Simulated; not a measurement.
# Pt(110) / 5.0 Å vacuum / Pt(110): how fine must the k-mesh be?

How does the current of Pt(110) / 5.0 Å vacuum / Pt(110) move with the k-mesh?

Calculated with an electronic-structure code; plane-wave DFT, PBE, PAW files; density and current solved under bias between two reservoirs (Landauer), atoms on ideal sites.

### Step 1. Set-up

The cell holds 34 atoms: 34 Pt. Its edges and angles: a = 2.773 Å, b = 3.922 Å, c = 63.370 Å, α = 90.0°, β = 90.0°, γ = 90.0°. It derives from Pt. Regions: left lead, 17 atoms (17 Pt); right lead, 17 atoms (17 Pt). Vacuum lies along c.

### Step 2. Transmission mesh of span 12 Å

This rung takes 4×3 points for the density and 6×4 for the transmission; the ladder names a rung by the width, 12 Å, that the transmission's count times the spacing of lattice rows has to reach. The coarsest rung comes first, to see how wrong a quick look can be.

Contents of input.yaml:

```yaml
crystal:
  lattice:
    - [2.7731313745, 0.0, 0.0]
    - [0.0, 3.9218, 0.0]
    - [0.0, 0.0, 63.3701019913]
  atoms:
    - { symbol: Pt, position: [0.0, 0.0, 0.1104621861] }
    - { symbol: Pt, position: [0.5, 0.5, 0.1323426257] }
    - { symbol: Pt, position: [0.0, 0.0, 0.1542230653] }
    - { symbol: Pt, position: [0.5, 0.5, 0.1761035048] }
    - { symbol: Pt, position: [0.0, 0.0, 0.1979839444] }
    - { symbol: Pt, position: [0.5, 0.5, 0.219864384] }
    - { symbol: Pt, position: [0.0, 0.0, 0.2417448235] }
    - { symbol: Pt, position: [0.5, 0.5, 0.2636252631] }
    - { symbol: Pt, position: [0.0, 0.0, 0.2855057027] }
    - { symbol: Pt, position: [0.5, 0.5, 0.3073861422] }
    - { symbol: Pt, position: [0.0, 0.0, 0.3292665818] }
    - { symbol: Pt, position: [0.5, 0.5, 0.3511470214] }
    - { symbol: Pt, position: [0.0, 0.0, 0.373027461] }
    - { symbol: Pt, position: [0.5, 0.5, 0.3949079005] }
    - { symbol: Pt, position: [0.0, 0.0, 0.4167883401] }
    - { symbol: Pt, position: [0.5, 0.5, 0.4386687797] }
    - { symbol: Pt, position: [0.0, 0.0, 0.4605492192] }
    - { symbol: Pt, position: [0.0, 0.0, 0.5394507808] }
    - { symbol: Pt, position: [0.5, 0.5, 0.5613312203] }
    - { symbol: Pt, position: [0.0, 0.0, 0.5832116599] }
    - { symbol: Pt, position: [0.5, 0.5, 0.6050920995] }
    - { symbol: Pt, position: [0.0, 0.0, 0.626972539] }
    - { symbol: Pt, position: [0.5, 0.5, 0.6488529786] }
    - { symbol: Pt, position: [0.0, 0.0, 0.6707334182] }
    - { symbol: Pt, position: [0.5, 0.5, 0.6926138578] }
    - { symbol: Pt, position: [0.0, 0.0, 0.7144942973] }
    - { symbol: Pt, position: [0.5, 0.5, 0.7363747369] }
    - { symbol: Pt, position: [0.0, 0.0, 0.7582551765] }
    - { symbol: Pt, position: [0.5, 0.5, 0.780135616] }
    - { symbol: Pt, position: [0.0, 0.0, 0.8020160556] }
    - { symbol: Pt, position: [0.5, 0.5, 0.8238964952] }
    - { symbol: Pt, position: [0.0, 0.0, 0.8457769347] }
    - { symbol: Pt, position: [0.5, 0.5, 0.8676573743] }
    - { symbol: Pt, position: [0.0, 0.0, 0.8895378139] }
kpoints:
  mp_grid: { grid: [4, 3, 1] }
hamiltonian:
  xc: pbe
scf:
  occupations: { method: fermi_dirac, width: 0.1 }
  max_iter: 80
output:
  current_voltage:
    leads: [[7, 9], [24, 26]]
    bias: [0.5]
    kmesh: [6, 4]
    de: 0.036
    electrode_ends: [16, 17]
  write_potential: true
  write_density: true
  volumetric_format: npy
```

Launch:

```console
$ dft run input.yaml --threads 4 --pin off --max-ram 15360MiB --backend cpu --events-out ev --progress --plain --runs-dir out
```

Numbers of over 12 decimals in the logs are rounded to 6 here.

Output:

```text
Engine: dft, aarch64-unknown-linux-gnu
Pseudopotentials: kind: paw
Pseudopotential: Pt, paw, valence charge 18, recommended cutoff 420 eV (normal), Pt.paw
Functional definition: PBE
  parameter kappa = 0.804
  parameter beta = 0.066725
  exchange = pbe_x(kappa = kappa, mu = beta*pi^2/3)
  correlation = pbe_c(beta = beta)
Crystal: 34 atoms, lattice volume = 689.192 Å³
Basis set: ecut = 420 eV, 13455 PW (Γ)
Bands: 368, of which v1, the nominal top of the filled ones, is band 306 counted from 1 (305 counted from 0)
Symmetry: 8 space group operations
Space group: Pmmm (ITA 47), of the structure as read, at distance tolerance 8.8e-5 Å
k-points: 6 of 12
Non-local potential: Pt, projectors of the file, l = 0: 3, l = 1: 2, l = 2: 2, l = 3: 1
PAW form: soft (Blöchl's): semilocal exchange-correlation on the pseudo side does not see the compensation charge
PAW one-centre angular grid: Pt, 590 points (default); XC on 64 Gauss nodes
Initial density: superposition of atomic densities (neutral atoms: chi_scale 0, normalization atom), corrected by the library's trained network
Initial wavefunctions: pseudopotential atomic-orbital guess
Functional: x = pbe(κ = 0.804, μ = 0.219515), c = pbe(β = 0.066725)
SCF iter   1: F=—  HF=-425780.465865 eV  |F-HF|=—  |Δ(HF+E_count)|=         —  Δρ=2.14e-2  dr2=1.10e2  ethr=1.77e-3  ⟨swp⟩=6.8  Hψ=8375  notcnv=0  defer=106
preconditioner: auto → LDOS  [metal: Δε(μ)=0.001 eV  Ē_g=8.140 eV  σ=0.100 eV  W_gap=0.00  n_scr=196 (ndim 8)  ℏωp=26.1 eV  f_vac=0.226  D(μ)=57.42/eV (n_scr^D=656)  β→1.0]
SCF iter   2: F=—  HF=-425779.903031 eV  |F-HF|=—  |Δ(HF+E_count)|=   5.63e-1  Δρ=7.02e-3  dr2=1.16e0  ethr=1.77e-3  ⟨swp⟩=1.8  Hψ=2596  notcnv=0  defer=165
SCF iter   3: F=—  HF=-425779.881580 eV  |F-HF|=—  |Δ(HF+E_count)|=   2.15e-2  Δρ=2.57e-3  dr2=2.18e-1  ethr=1.89e-4  ⟨swp⟩=2.0  Hψ=2343  notcnv=0  defer=187
SCF iter   4: F=—  HF=-425779.874843 eV  |F-HF|=—  |Δ(HF+E_count)|=   6.74e-3  Δρ=7.55e-4  dr2=2.05e-2  ethr=3.55e-5  ⟨swp⟩=1.5  Hψ=2031  notcnv=0  defer=187
SCF iter   5: F=—  HF=-425779.875102 eV  |F-HF|=—  |Δ(HF+E_count)|=   2.60e-4  Δρ=3.85e-4  dr2=3.22e-3  ethr=3.35e-6  ⟨swp⟩=2.0  Hψ=2676  notcnv=0  defer=187
SCF iter   6: F=—  HF=-425779.875004 eV  |F-HF|=—  |Δ(HF+E_count)|=   9.85e-5  Δρ=1.58e-4  dr2=5.98e-4  ethr=5.27e-7  ⟨swp⟩=2.0  Hψ=2895  notcnv=0  defer=187
SCF iter   7: F=—  HF=-425779.874949 eV  |F-HF|=—  |Δ(HF+E_count)|=   5.53e-5  Δρ=7.35e-5  dr2=1.02e-4  ethr=9.78e-8  ⟨swp⟩=2.0  Hψ=2809  notcnv=0  defer=187
SCF iter   8: F=—  HF=-425779.874909 eV  |F-HF|=—  |Δ(HF+E_count)|=   3.98e-5  Δρ=2.95e-5  dr2=1.94e-5  ethr=1.66e-8  ⟨swp⟩=2.0  Hψ=2774  notcnv=0  defer=187
SCF iter   9: F=—  HF=-425779.873989 eV  |F-HF|=—  |Δ(HF+E_count)|=   9.20e-4  Δρ=1.27e-5  dr2=3.60e-6  ethr=3.17e-9  ⟨swp⟩=2.0  Hψ=2957  notcnv=0  defer=176
SCF iter  10: F=—  HF=-425779.873989 eV  |F-HF|=—  |Δ(HF+E_count)|=   1.16e-7  Δρ=4.90e-6  dr2=6.98e-7  ethr=5.89e-10  ⟨swp⟩=2.0  Hψ=2499  notcnv=0  defer=176
SCF iter  11: F=-425779.873989 eV  HF=-425779.873989 eV  |F-HF|=3.84e-8  |Δ(HF+E_count)|=   9.08e-8  Δρ=2.10e-6  dr2=7.42e-8  ethr=1.63e-11  ⟨swp⟩=12.7  Hψ=10391  notcnv=0
SCF 1 converged in 11 iterations: F = -425779.873989 eV  dr2 = 7.42e-8
  greatest PAW one-centre occupation: 1.000 electrons in one spin orbital (limit 2), on the Pt atom at site 19 (counted from 0), in its partial waves of l = 0
bias +0 V, iteration  1: dr2 6.45e-1 eV, mean Fermi level 16.0898 eV
bias +0 V, iteration  2: dr2 1.75e-2 eV, mean Fermi level 16.0943 eV
bias +0 V, iteration  3: dr2 8.18e-3 eV, mean Fermi level 16.0924 eV
bias +0 V, iteration  4: dr2 7.54e-4 eV, mean Fermi level 16.0939 eV
bias +0 V, iteration  5: dr2 2.08e-4 eV, mean Fermi level 16.0937 eV
bias +0 V, iteration  6: dr2 4.55e-5 eV, mean Fermi level 16.0937 eV
bias +0 V, iteration  7: dr2 6.94e-6 eV, mean Fermi level 16.0937 eV
bias +0 V, iteration  8: dr2 9.51e-7 eV, mean Fermi level 16.0937 eV
bias +0 V, iteration  9: dr2 1.42e-7 eV, mean Fermi level 16.0937 eV
bias +0 V, iteration 10: dr2 3.81e-8 eV, mean Fermi level 16.0937 eV
bias +0.5 V, iteration  1: dr2 2.41e3 eV, mean Fermi level 16.1197 eV
bias +0.5 V, iteration  2: dr2 5.95e2 eV, mean Fermi level 16.1007 eV
bias +0.5 V, iteration  3: dr2 6.06e0 eV, mean Fermi level 16.0895 eV
bias +0.5 V, iteration  4: dr2 4.07e-1 eV, mean Fermi level 16.0933 eV
bias +0.5 V, iteration  5: dr2 4.56e-3 eV, mean Fermi level 16.0934 eV
bias +0.5 V, iteration  6: dr2 3.35e-3 eV, mean Fermi level 16.0936 eV
bias +0.5 V, iteration  7: dr2 1.13e-3 eV, mean Fermi level 16.0938 eV
bias +0.5 V, iteration  8: dr2 3.47e-5 eV, mean Fermi level 16.0938 eV
bias +0.5 V, iteration  9: dr2 4.66e-6 eV, mean Fermi level 16.0937 eV
bias +0.5 V, iteration 10: dr2 6.55e-7 eV, mean Fermi level 16.0937 eV
bias +0.5 V, iteration 11: dr2 9.05e-8 eV, mean Fermi level 16.0937 eV
transmission: 56 of 528 steps passed
transmission: 108 of 528 steps passed
[...]
transmission: 528 of 528 steps passed
WARN: The output density's exchange-correlation potential varies sharply where the density is thin. Do not read a vacuum level from v_tot or v_xc, or from such a field of the output density. On a cell that repeats whose density bears no net charge and no dipole along the vacuum's axis use v_es (v_loc + v_h of the components); under efield.dipole_correction with no amplitude use v_es + v_field, which holds any externa [...]
SCF converged after 11 iterations
Free energy (F): -425779.873989 eV
Harris-Foulkes:  -425779.873989 eV  (|F-HF|=3.84e-8)
Internal energy: -425777.996807 eV  (E = F + TS)
E sigma→0 (E₀):  -425778.935398 eV
Entropy (-TS):   -1.877182 eV (-55.211 meV/atom)
Fermi energy:    16.082355 eV
--- Per-component energies (eV) ---
  E_band       = -8804.563581
  E_kinetic    = 21691.389301
  E_local      = -1089129.228733  (includes V_loc(G=0)·N_el)
  E_nonlocal   = 6800.532508
  E_hartree    = 535971.054585
  E_xc         = -8901.026855
  E_vxc        = -10296.821208  (∫ρ·V_xc dr)
  E_paw        = -321438.882813  (= ΣΔE_a)
  E_vpaw       = -9812.480929  (= ΣTr[D̂ρ^β])
  E_aug_tail   = 0.006852  (compensation charges beyond the density's cutoff)
  E_ewald      = 429228.158348
  E_smearing   = -1.877182  (= −TS)
  E_closure    = 0.000000  (closes the sum)
  Σ components = -425779.873989   (vs F -425779.873989, Δ=0.00e0)
--- Band table (eV; the first three rows and the last of 6) ---
  k-point 0: bands = [... 302 lower, 15.6857, 15.8207, 15.8628, 15.8628, 15.8760, 15.8765, 15.9860, 15.9862, ... 58 higher]
  k-point 1: bands = [... 302 lower, 15.6678, 15.6679, 15.6862, 15.6866, 15.8151, 15.8291, 15.8626, 15.8628, ... 58 higher]
  k-point 2: bands = [... 302 lower, 15.7988, 15.8005, 15.9316, 15.9682, 15.9682, 15.9721, 16.0831, 16.0842, ... 58 higher]
  k-point 5: bands = [... 302 lower, 16.4149, 16.4149, 16.4225, 16.4291, 17.2238, 17.2259, 17.2590, 17.2595, ... 58 higher]
--- Current–voltage curve ---
  leads      : [7, 9] from 7.00 to 29.19 and [24, 26] from 34.19 to 56.37 Å, reservoirs outside 21.12 and 42.25
  electrodes : end at 29.19 and 34.19 Å
  density    : 383 bands, filled at a thermal energy of 1.000e-1 eV; current at 300 K
  bias (V)   current (A)   every other point   every other energy   edges, levels   drop (V)   electrons moved   misfit (meV)   iterations
        +0      0.0000e0            0.0000e0             0.0000e0        0.0000e0     +0.000            0.00e0           64.3   10
      +0.5     3.3854e-6           3.1591e-6            3.3793e-6       4.5779e-8     +0.494           1.10e-2           65.1   11
  At 0 V the conductance is 8.2231e-6 S, 7.5610e13 S/m².
```

Run time: 9.8 min. Hardware: 4 threads of Arm Neoverse V1, shared host; peak memory 6.1 GiB; 37 min of CPU time.

The column dr2 measures how far the density is from self-consistency, as an energy; F and HF (Harris–Foulkes) agree once it is small.

The run finished; it serves as a test, and its numbers are not taken as the result.

### Step 3. Transmission mesh of span 25 Å

This rung takes 7×5 points for the density and 10×8 for the transmission; the ladder names a rung by the width, 25 Å, that the transmission's count times the spacing of lattice rows has to reach.

Changes to input.yaml since step 2:

```diff
@@ -41,3 +41,3 @@
 kpoints:
-  mp_grid: { grid: [4, 3, 1] }
+  mp_grid: { grid: [7, 5, 1] }
 hamiltonian:
@@ -51,3 +51,3 @@
     bias: [0.5]
-    kmesh: [6, 4]
+    kmesh: [10, 8]
     de: 0.036
```

Output:

```text
[...]
Crystal: 34 atoms, lattice volume = 689.192 Å³
Basis set: ecut = 420 eV, 13455 PW (Γ)
Bands: 368, of which v1, the nominal top of the filled ones, is band 306 counted from 1 (305 counted from 0)
Symmetry: 8 space group operations
[...]
k-points: 12 of 35
[...]
SCF iter   1: F=—  HF=-425778.156504 eV  |F-HF|=—  |Δ(HF+E_count)|=         —  Δρ=1.95e-2  dr2=1.05e2  ethr=1.77e-3  ⟨swp⟩=6.7  Hψ=16564  notcnv=0  defer=318
[...]
SCF iter  11: F=-425777.683267 eV  HF=-425777.683267 eV  |F-HF|=5.00e-8  |Δ(HF+E_count)|=   1.06e-7  Δρ=1.28e-6  dr2=5.44e-8  ethr=1.63e-11  ⟨swp⟩=12.8  Hψ=18031  notcnv=0
SCF 1 converged in 11 iterations: F = -425777.683267 eV  dr2 = 5.44e-8
[...]
bias +0 V, iteration  1: dr2 3.80e-1 eV, mean Fermi level 16.0311 eV
bias +0 V, iteration  2: dr2 8.21e-3 eV, mean Fermi level 16.0294 eV
bias +0 V, iteration  3: dr2 6.17e-3 eV, mean Fermi level 16.0330 eV
bias +0 V, iteration  4: dr2 5.01e-4 eV, mean Fermi level 16.0320 eV
bias +0 V, iteration  5: dr2 1.33e-4 eV, mean Fermi level 16.0325 eV
bias +0 V, iteration  6: dr2 1.40e-5 eV, mean Fermi level 16.0323 eV
bias +0 V, iteration  7: dr2 3.91e-6 eV, mean Fermi level 16.0324 eV
bias +0 V, iteration  8: dr2 3.81e-7 eV, mean Fermi level 16.0323 eV
bias +0 V, iteration  9: dr2 5.34e-8 eV, mean Fermi level 16.0323 eV
bias +0.5 V, iteration  1: dr2 2.77e3 eV, mean Fermi level 16.0692 eV
bias +0.5 V, iteration  2: dr2 5.83e2 eV, mean Fermi level 16.0398 eV
bias +0.5 V, iteration  3: dr2 8.35e0 eV, mean Fermi level 16.0305 eV
bias +0.5 V, iteration  4: dr2 5.02e-1 eV, mean Fermi level 16.0328 eV
bias +0.5 V, iteration  5: dr2 7.00e-3 eV, mean Fermi level 16.0330 eV
bias +0.5 V, iteration  6: dr2 2.38e-3 eV, mean Fermi level 16.0329 eV
bias +0.5 V, iteration  7: dr2 4.58e-5 eV, mean Fermi level 16.0329 eV
bias +0.5 V, iteration  8: dr2 1.41e-4 eV, mean Fermi level 16.0328 eV
bias +0.5 V, iteration  9: dr2 3.60e-6 eV, mean Fermi level 16.0329 eV
bias +0.5 V, iteration 10: dr2 1.54e-7 eV, mean Fermi level 16.0328 eV
bias +0.5 V, iteration 11: dr2 1.26e-7 eV, mean Fermi level 16.0328 eV
bias +0.5 V, iteration 12: dr2 1.14e-8 eV, mean Fermi level 16.0328 eV
transmission: 132 of 1320 steps passed
transmission: 264 of 1320 steps passed
[...]
transmission: 1320 of 1320 steps passed
[...]
SCF converged after 11 iterations
Free energy (F): -425777.683267 eV
[...]
Internal energy: -425775.732654 eV  (E = F + TS)
E sigma→0 (E₀):  -425776.707960 eV
Entropy (-TS):   -1.950613 eV (-57.371 meV/atom)
Fermi energy:    16.025591 eV
[...]
--- Band table (eV; the first three rows and the last of 12) ---
  k-point 0: bands = [... 302 lower, 15.6658, 15.8001, 15.8729, 15.8735, 15.8783, 15.8784, 15.9883, 15.9885, ... 58 higher]
  k-point 1: bands = [... 302 lower, 15.6422, 15.7222, 15.7982, 15.7982, 15.8192, 15.8197, 16.0184, 16.0185, ... 58 higher]
  k-point 2: bands = [... 302 lower, 15.5771, 15.5882, 15.7257, 15.7257, 15.7380, 15.7384, 15.8065, 15.8258, ... 58 higher]
  k-point 11: bands = [... 302 lower, 16.1010, 16.1196, 16.2448, 16.2448, 16.2655, 16.2722, 16.5164, 16.5231, ... 58 higher]
--- Current–voltage curve ---
[...]
electrodes : end at 29.19 and 34.19 Å
  density    : 383 bands, filled at a thermal energy of 1.000e-1 eV; current at 300 K
[...]
At 0 V the conductance is 8.8445e-6 S, 8.1324e13 S/m².
```

The job ended after 21 min (4 threads; peak memory 7.2 GiB).

The run finished; it serves as a test, and its numbers are not taken as the result.

### Step 4. Transmission mesh of span 50 Å

This rung takes 7×5 points for the density and 20×14 for the transmission; the ladder names a rung by the width, 50 Å, that the transmission's count times the spacing of lattice rows has to reach.

Changes to input.yaml since step 3:

```diff
@@ -51,3 +51,3 @@
     bias: [0.5]
-    kmesh: [10, 8]
+    kmesh: [20, 14]
     de: 0.036
```

Output:

```text
[...]
Crystal: 34 atoms, lattice volume = 689.192 Å³
Basis set: ecut = 420 eV, 13455 PW (Γ)
Bands: 368, of which v1, the nominal top of the filled ones, is band 306 counted from 1 (305 counted from 0)
Symmetry: 8 space group operations
[...]
k-points: 12 of 35
[...]
SCF iter   1: F=—  HF=-425778.156504 eV  |F-HF|=—  |Δ(HF+E_count)|=         —  Δρ=1.95e-2  dr2=1.05e2  ethr=1.77e-3  ⟨swp⟩=6.7  Hψ=16564  notcnv=0  defer=318
[...]
SCF iter  11: F=-425777.683267 eV  HF=-425777.683267 eV  |F-HF|=5.00e-8  |Δ(HF+E_count)|=   1.06e-7  Δρ=1.28e-6  dr2=5.44e-8  ethr=1.63e-11  ⟨swp⟩=12.8  Hψ=18031  notcnv=0
SCF 1 converged in 11 iterations: F = -425777.683267 eV  dr2 = 5.44e-8
[...]
bias +0 V, iteration  1: dr2 3.80e-1 eV, mean Fermi level 16.0311 eV
bias +0 V, iteration  2: dr2 8.21e-3 eV, mean Fermi level 16.0294 eV
bias +0 V, iteration  3: dr2 6.17e-3 eV, mean Fermi level 16.0330 eV
bias +0 V, iteration  4: dr2 5.01e-4 eV, mean Fermi level 16.0320 eV
bias +0 V, iteration  5: dr2 1.33e-4 eV, mean Fermi level 16.0325 eV
bias +0 V, iteration  6: dr2 1.40e-5 eV, mean Fermi level 16.0323 eV
bias +0 V, iteration  7: dr2 3.91e-6 eV, mean Fermi level 16.0324 eV
bias +0 V, iteration  8: dr2 3.81e-7 eV, mean Fermi level 16.0323 eV
bias +0 V, iteration  9: dr2 5.34e-8 eV, mean Fermi level 16.0323 eV
bias +0.5 V, iteration  1: dr2 2.77e3 eV, mean Fermi level 16.0692 eV
bias +0.5 V, iteration  2: dr2 5.83e2 eV, mean Fermi level 16.0398 eV
bias +0.5 V, iteration  3: dr2 8.35e0 eV, mean Fermi level 16.0305 eV
bias +0.5 V, iteration  4: dr2 5.02e-1 eV, mean Fermi level 16.0328 eV
bias +0.5 V, iteration  5: dr2 7.00e-3 eV, mean Fermi level 16.0330 eV
bias +0.5 V, iteration  6: dr2 2.38e-3 eV, mean Fermi level 16.0329 eV
bias +0.5 V, iteration  7: dr2 4.58e-5 eV, mean Fermi level 16.0329 eV
bias +0.5 V, iteration  8: dr2 1.41e-4 eV, mean Fermi level 16.0328 eV
bias +0.5 V, iteration  9: dr2 3.60e-6 eV, mean Fermi level 16.0329 eV
bias +0.5 V, iteration 10: dr2 1.54e-7 eV, mean Fermi level 16.0328 eV
bias +0.5 V, iteration 11: dr2 1.26e-7 eV, mean Fermi level 16.0328 eV
bias +0.5 V, iteration 12: dr2 1.14e-8 eV, mean Fermi level 16.0328 eV
transmission: 388 of 3872 steps passed
transmission: 776 of 3872 steps passed
[...]
transmission: 3872 of 3872 steps passed
[...]
SCF converged after 11 iterations
Free energy (F): -425777.683267 eV
[...]
Internal energy: -425775.732654 eV  (E = F + TS)
E sigma→0 (E₀):  -425776.707960 eV
Entropy (-TS):   -1.950613 eV (-57.371 meV/atom)
Fermi energy:    16.025591 eV
[...]
--- Band table (eV; the first three rows and the last of 12) ---
  k-point 0: bands = [... 302 lower, 15.6658, 15.8001, 15.8729, 15.8735, 15.8783, 15.8784, 15.9883, 15.9885, ... 58 higher]
  k-point 1: bands = [... 302 lower, 15.6422, 15.7222, 15.7982, 15.7982, 15.8192, 15.8197, 16.0184, 16.0185, ... 58 higher]
  k-point 2: bands = [... 302 lower, 15.5771, 15.5882, 15.7257, 15.7257, 15.7380, 15.7384, 15.8065, 15.8258, ... 58 higher]
  k-point 11: bands = [... 302 lower, 16.1010, 16.1196, 16.2448, 16.2448, 16.2655, 16.2722, 16.5164, 16.5231, ... 58 higher]
--- Current–voltage curve ---
[...]
electrodes : end at 29.19 and 34.19 Å
  density    : 383 bands, filled at a thermal energy of 1.000e-1 eV; current at 300 K
[...]
At 0 V the conductance is 9.1650e-6 S, 8.4271e13 S/m².
```

Wall time 32 min (4 threads); peak memory 7.2 GiB; 1.9 h of CPU time.

This step gave:

```
free energy                               : -425777.6833 eV
energy at zero smearing                   : -425776.7080 eV
Fermi energy                              : 16.03 eV
conductance at 0 V                        : 8.43e13 S/m²
conductance at 0 V per cell               : 0.1183 G₀
current at 0.5 V                          : 3.31e-6 A
voltage drop at 0.5 V                     : 0.4922 V
cell area                                 : 10.88 Å²
I/V at the lowest positive bias, per cell : 0.08547 G₀
```

Cell area 10.876 Å². The current through one cell, I by bias:

```csv
bias (V),"current through one cell, I (μA)"
0.000,0
0.500,3.31
```

Curves for up to five of the biases; the window between the two Fermi levels is ±V/2. Transmission per spin, zone mean against energy, zero at the mean Fermi level; read off at these points:

```csv
energy (eV),0 V,0.5 V
-0.540,-,0.0925
-0.504,-,0.0988
-0.432,-,0.106
-0.396,-,0.107
-0.324,-,0.0998
-0.288,0.147,0.0996
-0.252,0.156,0.0960
-0.216,0.149,0.0908
-0.180,0.145,0.0844
-0.144,0.138,0.0848
-0.072,0.130,0.0819
-0.036,0.125,0.0842
0.000,0.118,0.0887
0.036,0.109,0.0889
0.072,0.103,0.0899
0.108,0.120,0.0889
0.144,0.0928,0.0859
0.180,0.0848,0.0850
0.216,0.0902,0.0808
0.288,0.0809,0.0776
0.324,-,0.0727
0.396,-,0.0723
0.432,-,0.0711
0.504,-,0.0714
0.540,-,0.0730
```

The open channels of the leads at 0 V, zone mean by energy, zero at the Fermi level:

```csv
energy (eV),channels left,channels right
-0.288,3.15,3.15
-0.252,3.27,3.27
-0.216,3.32,3.32
-0.180,3.42,3.42
-0.144,3.41,3.41
-0.108,3.36,3.36
-0.072,3.21,3.21
-0.036,3.02,3.02
0.000,2.91,2.91
0.036,2.70,2.70
0.072,2.51,2.51
0.108,2.37,2.37
0.144,2.22,2.22
0.180,2.08,2.08
0.216,1.94,1.94
0.252,1.86,1.86
0.288,1.79,1.79
```

Hartree potential energy less that at 0 V, planar mean, 0.5 V against z:

```csv
z (Å),"Hartree potential energy less that at 0 V, planar mean, 0.5 V (eV)"
0.0,1.0e-5
2.5,0.111
5.0,0.220
7.5,0.250
10.0,0.250
12.5,0.250
15.0,0.249
17.5,0.247
20.0,0.246
22.5,0.247
25.0,0.246
27.5,0.245
30.0,0.231
32.5,-0.146
35.0,-0.243
37.5,-0.246
40.0,-0.246
42.5,-0.246
45.0,-0.247
47.5,-0.247
50.0,-0.248
52.5,-0.249
55.0,-0.250
57.5,-0.244
60.0,-0.150
62.5,-0.0387
```

The biased cycles converged, and the potential of a lead differs from one period to the next by at most 65 meV, more than the few hundredths of an eV wanted.

(Continued in part 2 of 2.)

[Logs are printed without paths, hosts, clocks, repeated set-up lines and the standing remarks that a program may print on its own settings, such as how far it seeks lower states.]

[Hosts, paths, dates, database ids (printed as entryN), source tags and the programs' standing remarks are cut or masked in the printed files.]
